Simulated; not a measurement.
**A ladder of settings on C(111) slab, H on the bottom face (176 atoms)**

Aim: see how far forces and energy of C(111) slab, H on the bottom face (176 atoms) move when the settings change, and what each change costs. A setting counts as converged where the r.m.s. difference of forces stays under 1 % of the r.m.s. force.

Program: an electronic-structure code. Level of theory: Kohn-Sham DFT, PBE+D4, PAW (set soft_2), plane waves. Results are calculated unless marked as measured.

This is a report of a sequence of runs, with most program output left out.

**1. The starting structure**

The cell holds 176 atoms: 160 C and 16 H. Cell: a = 10.089 Å, b = 10.089 Å, c = 21.842 Å, α = 90.0°, β = 90.0°, γ = 120.0°. It derives from C (diamond-structure). Diamond-structure C (a = 3.567 Å), (111) slab of 10 atomic planes, 4 x 4 surface cells, H on the broken bonds of the bottom face, 12 Å of vacuum; displaced by a Gaussian of 0.02 Å. Regions: slab, 160 atoms (160 C); hydrogen, 16 atoms (16 H). Vacuum lies along c.

Limits known from the start: Beside vacuum, support functions can miss their usual error bounds without a warning. The main run has no spin polarisation, so any moments at edges, vacancies or dangling bonds can't form in it.

**2. Plane-wave single point**

This run is the reference for what follows, at a cutoff of 420 eV.

input.yaml

```yaml
crystal:
  lattice:
    - [10.089, 0.0, 0.0]
    - [-5.0445, 8.73733, 0.0]
    - [0.0, 0.0, 21.84249]
  atoms:
    - { symbol: C, position: [0.33323, 0.92012, 0.34862] }
    - { symbol: C, position: [0.25078, 0.00094, 0.32485] }
    - { symbol: C, position: [0.16558, 0.8344, 0.44309] }
    - { symbol: C, position: [0.3339, 0.91574, 0.41812] }
    - { symbol: C, position: [0.25346, 0.9988, 0.53709] }
    - { symbol: C, position: [0.16896, 0.83492, 0.51474] }
    - { symbol: C, position: [0.32711, 0.91254, 0.63135] }
    - { symbol: C, position: [0.24859, 0.99899, 0.60782] }
    - { symbol: C, position: [0.16537, 0.83028, 0.72455] }
    - { symbol: C, position: [0.33122, 0.91434, 0.70133] }
    - { symbol: C, position: [0.3341, 0.67233, 0.34976] }
    - { symbol: C, position: [0.2499, 0.75032, 0.3243] }
    - { symbol: C, position: [0.16518, 0.58167, 0.44254] }
    - { symbol: C, position: [0.3317, 0.67094, 0.41824] }
    - { symbol: C, position: [0.24884, 0.7499, 0.53841] }
    - { symbol: C, position: [0.16721, 0.58346, 0.51256] }
    - { symbol: C, position: [0.3371, 0.6694, 0.63034] }
    - { symbol: C, position: [0.25254, 0.75157, 0.60815] }
    - { symbol: C, position: [0.166, 0.57923, 0.72296] }
    - { symbol: C, position: [0.33411, 0.66657, 0.70306] }
    - { symbol: C, position: [0.58275, 0.91547, 0.3483] }
    - { symbol: C, position: [0.49804, 0.99988, 0.3243] }
    - { symbol: C, position: [0.41518, 0.83037, 0.44303] }
    - { symbol: C, position: [0.58337, 0.91626, 0.41773] }
    - { symbol: C, position: [0.50206, 0.99609, 0.53417] }
    - { symbol: C, position: [0.41552, 0.83402, 0.5126] }
    - { symbol: C, position: [0.58432, 0.91817, 0.63076] }
    - { symbol: C, position: [0.50031, 0.99763, 0.60805] }
    - { symbol: C, position: [0.41814, 0.8343, 0.72585] }
    - { symbol: C, position: [0.58547, 0.91511, 0.70113] }
    - { symbol: C, position: [0.33132, 0.41608, 0.34824] }
    - { symbol: C, position: [0.25433, 0.50313, 0.32383] }
    [... 138 atom lines left out ...]
    - { symbol: H, position: [0.50262, 0.25359, 0.27502] }
    - { symbol: H, position: [0.74317, 0.49922, 0.27533] }
    - { symbol: H, position: [0.99771, 0.74928, 0.27435] }
    - { symbol: H, position: [0.75026, 0.24884, 0.27482] }
    - { symbol: H, position: [0.99904, 0.50044, 0.27532] }
    - { symbol: H, position: [0.00246, 0.25155, 0.27442] }
kpoints:
  mp_grid: { grid: [2, 2, 1] }
hamiltonian:
  xc: pbe
  dispersion: d4
scf:
  occupations: { method: fermi_dirac, width: 0.05 }
output:
  forces: true
  populations: true
  dos:
    method: { smearing: { sigma: 0.08 } }
    de: 0.1
    projected:
      site_lists:
        C: [C]
        H: [H]
        hydrogen: [160, 161, 162, 163, 164, 165, 166, 167, 168, 169, 170, 171, 172, 173, 174, 175]
  eigenvalues: true
  write_density: true
  write_potential: true
  volumetric_format: npy
  elf: true
```

The run is started by

```sh
dft run input.yaml --threads 4 --pin off --max-ram 15872MiB --backend cpu --events-out ev --progress --plain --runs-dir out
```

Run time: 6.5 min. Hardware: 4 threads of Arm Neoverse V2, shared host; peak memory 9.9 GiB.

The program notes that it cut back its work space to fit the memory limit and the exchange-correlation potential is rough where the density is thin.

Numbers from this run:

| Quantity | Value |
| --- | --- |
| free energy | -40376.0941 eV |
| free energy per atom | -229.4096 eV/atom |
| SCF cycles | 26 |
| r.m.s. force component | 1.399 eV/Å |
| longest force | 5.124 eV/Å |
| Fermi energy | 4.688 eV |
| levels partly filled by over 2 per cent | 60 |
| spilling of the projection | 0.004927 |

The r.m.s. force component of 1.4 eV/Å sets the scale for the differences below.

**3. Cutoff 600 eV**

The basis is enlarged, to see how much basis error the reference still holds. It goes from 420 to 600 eV.

Changes to input.yaml since step 2:

```diff
@@ -26,5 +26,3 @@
   eigenvalues: true
-  write_density: true
-  write_potential: true
-  volumetric_format: npy
-  elf: true
+basis:
+  ecutwfc: "600 eV"
```

The job ended after 11 min (4 threads; peak memory 11 GiB; 41 min of CPU time).

Forces differ from the reference by 1.9 meV/Å r.m.s., 0.14 % of their size, well within a tolerance of 1 %; the energy by -3.4 meV/atom. It took 11 min and 25 cycles; the reference's time can't be set against it, since the two runs asked for unlike analyses.

**4. Isolated slab (cell lengthened by the program)**

Periodic images along the normal couple through the vacuum; this run cuts them off.

Changes to input.yaml since step 3:

```diff
@@ -7,2 +7,3 @@
     [... the 176 atom lines of step 2 ...]
+  periodic: [true, true, false]
 kpoints:
@@ -18,3 +19,3 @@
   dos:
-    method: { smearing: { sigma: 0.08 } }
+    method: { smearing: { sigma: 0.15 } }
     de: 0.1
@@ -26,3 +27,4 @@
   eigenvalues: true
-basis:
-  ecutwfc: "600 eV"
+  write_density: true
+  write_potential: true
+  volumetric_format: npy
```

The job ended after 15 min (4 threads; peak memory 12 GiB).

The program notes that it set the height of the cell itself. Further notices: published levels not confirmed.

Forces differ from the reference by 15 meV/Å r.m.s., 1.1 % of their size; the energy by +1.9 meV/atom. It took 15 min and 24 cycles; the reference's time can't be set against it, since the two runs asked for unlike analyses.

The run gave:

```yaml
free_energy: -40375.7621 eV
free_energy_per_atom: -229.4077 eV/atom
scf_cycles: 24
r_m_s_force_component: 1.402 eV/Å
longest_force: 5.121 eV/Å
fermi_energy: -3.772 eV
levels_partly_filled_by_over_2_per_cent: 61
potential_4p5_a_over_the_upper_face: 5.674 eV
potential_4p5_a_under_the_lower_face: 1.871 eV
spilling_of_the_projection: 0.004922
```

Length of the force by element and coordination:

```
element  coordination  atoms  mean length of the force (eV/Å)  spread  least  most
      C           all    160                             2.18    1.28  0.171  5.12
      C             3     16                             4.11   0.159   3.79  4.28
      C             4    144                             1.97    1.16  0.171  5.12
      H           all     16                            0.854   0.510  0.178  1.81
```

Löwdin charges by element and coordination (they lack the spilled electrons, 0.018 e an atom on average):

```csv
element,coordination,atoms,mean charge (e),spread,least,most
C,all,160,0.0046,0.0488,-0.145,0.0592
C,3,16,0.018,0.0192,-0.022,0.0532
C,4,144,0.0031,0.0509,-0.145,0.0592
H,all,16,0.156,0.0103,0.135,0.169
```

By region:

```csv
region,atoms,mean length of the force (eV/Å)
slab,160,2.18
hydrogen,16,0.854
```

States in the cell by windows of 1 eV, zero at the Fermi level; the larger projections on atomic orbitals stand beside the total:

```
from (eV)  to (eV)  total   C p   C s
      -14      -13   23.7  14.7   8.3
      -13      -12   39.4  25.5  13.0
      -12      -11   28.7  18.7   9.3
      -11      -10   27.2  19.3   6.8
      -10       -9   37.1  30.7   5.5
       -9       -8   48.7  40.7   6.2
       -8       -7   58.5  51.5   5.2
       -7       -6   56.3  51.5   2.9
       -6       -5   66.7  61.1   3.3
       -5       -4   47.5  45.1   1.7
       -4       -3   33.6  32.1   0.9
       -3       -2   17.5  16.7   0.6
       -2       -1    4.5   4.5   0.0
       -1        0   14.1  12.1   1.8
        0        1   19.0  16.6   2.1
        1        2    3.5   0.4   0.2
        2        3    9.5   0.9   0.5
        3        4   20.3   5.2   3.5
        4        5   39.0  17.0   7.9
```

Between -23 and -14 eV lie 149 more states.

The levels nearest the highest filled one (over half full), pooled over k-points and spins:

```
level less the highest filled one (eV)  occupation
                               -0.0161        1.19
                               -0.0159        1.19
                               -0.0153        1.18
                               -0.0106        1.14
                               -0.0075        1.11
                                     0        1.03
                                 0.005       0.982
                                0.0077       0.955
                                 0.018       0.854
                                0.0222       0.813
                                0.0234       0.801
                                0.0235         0.8
```

Planar average of the electrostatic potential energy along the normal, with the Fermi level as zero, after a running mean with a triangular window 4 Å wide at its base:

```csv
height (Å),potential energy (eV)
0.0,1.87
1.3,1.87
2.5,1.87
3.8,1.78
4.9,0.60
6.3,-6.04
7.4,-11.73
8.7,-12.45
9.9,-12.45
11.2,-12.42
12.4,-12.29
13.7,-12.02
15.0,-11.11
16.1,-6.12
17.5,3.20
18.6,5.59
19.9,5.67
21.1,5.67
22.4,5.67
23.6,5.67
24.9,5.67
26.0,5.67
27.4,5.67
28.5,5.67
29.8,5.67
31.1,5.54
32.3,4.47
33.6,2.56
34.8,1.90
36.1,1.87
37.2,1.87
38.6,1.87
39.7,1.87
41.0,1.87
42.2,1.87
43.5,1.87
```

**5. Functional LDA (no dispersion)**

LDA has no gradient correction and tends to overbind. Besides, the dispersion term is dropped.

This step: Kohn-Sham DFT, LDA, PAW (set soft_2), plane waves.

Changes to input.yaml since step 4:

```diff
@@ -7,3 +7,2 @@
     [... the 176 atom lines of step 2 ...]
-  periodic: [true, true, false]
 kpoints:
@@ -11,4 +10,3 @@
 hamiltonian:
-  xc: pbe
-  dispersion: d4
+  xc: lda
 scf:
@@ -19,3 +17,3 @@
   dos:
-    method: { smearing: { sigma: 0.15 } }
+    method: { smearing: { sigma: 0.08 } }
     de: 0.1
@@ -27,4 +25 @@
   eigenvalues: true
-  write_density: true
-  write_potential: true
-  volumetric_format: npy
```

Wall time 6.2 min (4 threads); peak memory 9.7 GiB.

Keys that differ from the reference: hamiltonian.dispersion removed and hamiltonian.xc = "lda".

Forces differ from the reference by 105 meV/Å r.m.s., 7.5 % of their size.

**6. K-mesh 3×3×1**

Large cells are often run on few k-points; this run checks whether the reference had enough.

This step: Kohn-Sham DFT, PBE+D4, PAW (set soft_2), plane waves.

Changes to input.yaml since step 5:

```diff
@@ -8,5 +8,6 @@
 kpoints:
-  mp_grid: { grid: [2, 2, 1] }
+  mp_grid: { grid: [3, 3, 1] }
 hamiltonian:
-  xc: lda
+  xc: pbe
+  dispersion: d4
 scf:
```

Run time: 19 min. Hardware: 4 threads; peak memory 9.3 GiB; 74 min of CPU time.

Forces differ from the reference by 2.7 meV/Å r.m.s., 0.19 % of their size, well within a tolerance of 1 %; the energy by -0.25 meV/atom. It took 19 min and 27 cycles; the reference's time can't be set against it, since the two runs asked for unlike analyses.

**7. Γ point alone**

Γ alone is the cheapest sampling; it is sound only if the cell is large enough.

Changes to input.yaml since step 6:

```diff
@@ -8,3 +8,3 @@
 kpoints:
-  mp_grid: { grid: [3, 3, 1] }
+  mp_grid: { grid: [1, 1, 1] }
 hamiltonian:
```

Run time: 86 s. Hardware: 4 threads; peak memory 2.7 GiB; 5.5 min of CPU time.

Forces differ from the reference by 43 meV/Å r.m.s., 3.1 % of their size, over a tolerance of 1 %; the energy by +32 meV/atom. The setting is coarser than the default on purpose.

**8. Cutoff 250 eV**

The basis is cut, and this run measures the price in accuracy. It goes from 420 to 250 eV.

Changes to input.yaml since step 7:

```diff
@@ -8,3 +8,3 @@
 kpoints:
-  mp_grid: { grid: [1, 1, 1] }
+  mp_grid: { grid: [2, 2, 1] }
 hamiltonian:
@@ -26 +26,3 @@
   eigenvalues: true
+basis:
+  ecutwfc: "250 eV"
```

The job ended after 3.8 min (4 threads; peak memory 7.9 GiB).

The program notes that the cutoff lies under the one recommended for these potentials.

Forces differ from the reference by 141 meV/Å r.m.s., 10 % of their size, far over a tolerance of 1 %; the energy by +389 meV/atom. The setting is coarser than the default on purpose.

**9. RPW86 exchange with PBE correlation+rVV10**

The model changes to rPW86 exchange with PBE correlation+rVV10: the semilocal functional is swapped along with the treatment of dispersion, so the differences belong to both.

This step: Kohn-Sham DFT, rPW86 exchange with PBE correlation+rVV10, PAW (set soft_2), plane waves.

input.yaml, the sections that differ from step 8:

```yaml
hamiltonian:
  xc: { exchange: rpw86, correlation: pbe }
  dispersion: rvv10
output:
  forces: true
  populations: true
  dos:
    method: { smearing: { sigma: 0.1 } }
    de: 0.1
    projected:
      site_lists:
        C: [C]
        H: [H]
        hydrogen: [160, 161, 162, 163, 164, 165, 166, 167, 168, 169, 170, 171, 172, 173, 174, 175]
  eigenvalues: true
# crystal, kpoints, scf: as in step 8
# basis: removed
```

Wall time 7.1 min (4 threads); peak memory 10 GiB; 28 min of CPU time.

Keys that differ from the reference: hamiltonian.dispersion = "rvv10", hamiltonian.xc removed, hamiltonian.xc.correlation = "pbe" and hamiltonian.xc.exchange = "rpw86".

Forces differ from the reference by 74 meV/Å r.m.s., 5.3 % of their size.

**10. Support functions low**

The cell is solved in localised support functions.

This step: Kohn-Sham DFT, PBE+D4, PAW (set soft_2), localised support functions (low).

input.yaml, the sections that differ from step 9:

```yaml
hamiltonian:
  xc: pbe
  dispersion: d4
scf:
  occupations: { method: fermi_dirac, width: 0.05 }
  eigensolver: { kind: { support_functions: { accuracy: low } } }
  mixing: { beta: 0.2 }
  max_iter: 150
output:
  forces: true
  eigenvalues: true
# crystal, kpoints: as in step 9
```

Wall time 6.5 min (4 threads); peak memory 4.3 GiB.

The program notes that the band table was not solved further than the SCF left it and it switched symmetry off.

Keys that differ from the reference: support_functions.accuracy = "low", scf.max_iter = 150 and scf.mixing.beta = 0.2.

Forces differ from the reference by 2.2 meV/Å r.m.s., 0.16 % of their size, well within a tolerance of 1 %; the energy by -3.9 meV/atom.

**11. The ladder side by side**

Differences are against the plane-wave reference (Kohn-Sham DFT, PBE+D4, PAW (set soft_2), plane waves), whose r.m.s. force component is 1.40 eV/Å. Energies are set beside the reference only for runs with its functional, potentials and electron count. Times are for 4 threads of Arm Neoverse V2, shared host. The reference's time includes the DOS, ELF and grids, which some other runs skip.

```csv
run,"Δ force, r.m.s. (meV/Å)",share of r.m.s. force (%),Δ energy (meV/atom),cycles,time,host memory (GiB)
reference,-,-,-,26,6.5 min,9.9
cutoff 600 eV,1.93,0.138,-3.44,25,11 min,11
isolated slab (cell lengthened by the program),15,1.07,1.89,24,15 min,12
functional LDA (no dispersion),105,7.53,-,26,6.2 min,9.7
k-mesh 3×3×1,2.66,0.190,-0.249,27,19 min,9.3
Γ point alone,42.9,3.06,32.2,28,86 s,2.7
cutoff 250 eV,141,10.0,389,24,3.8 min,7.9
rPW86 exchange with PBE correlation+rVV10,73.7,5.27,-,26,7.1 min,10
support functions low,2.22,0.159,-3.87,24,6.5 min,4.3
```

(Part 1 of 2 ends here.)

[Logs are printed without paths, hosts, clocks, repeated set-up lines and the standing remarks that a program may print on its own settings, such as how far it seeks lower states.]

[Hosts, paths, dates, database ids (printed as entryN), source tags and the programs' standing remarks are cut or masked in the printed files.]
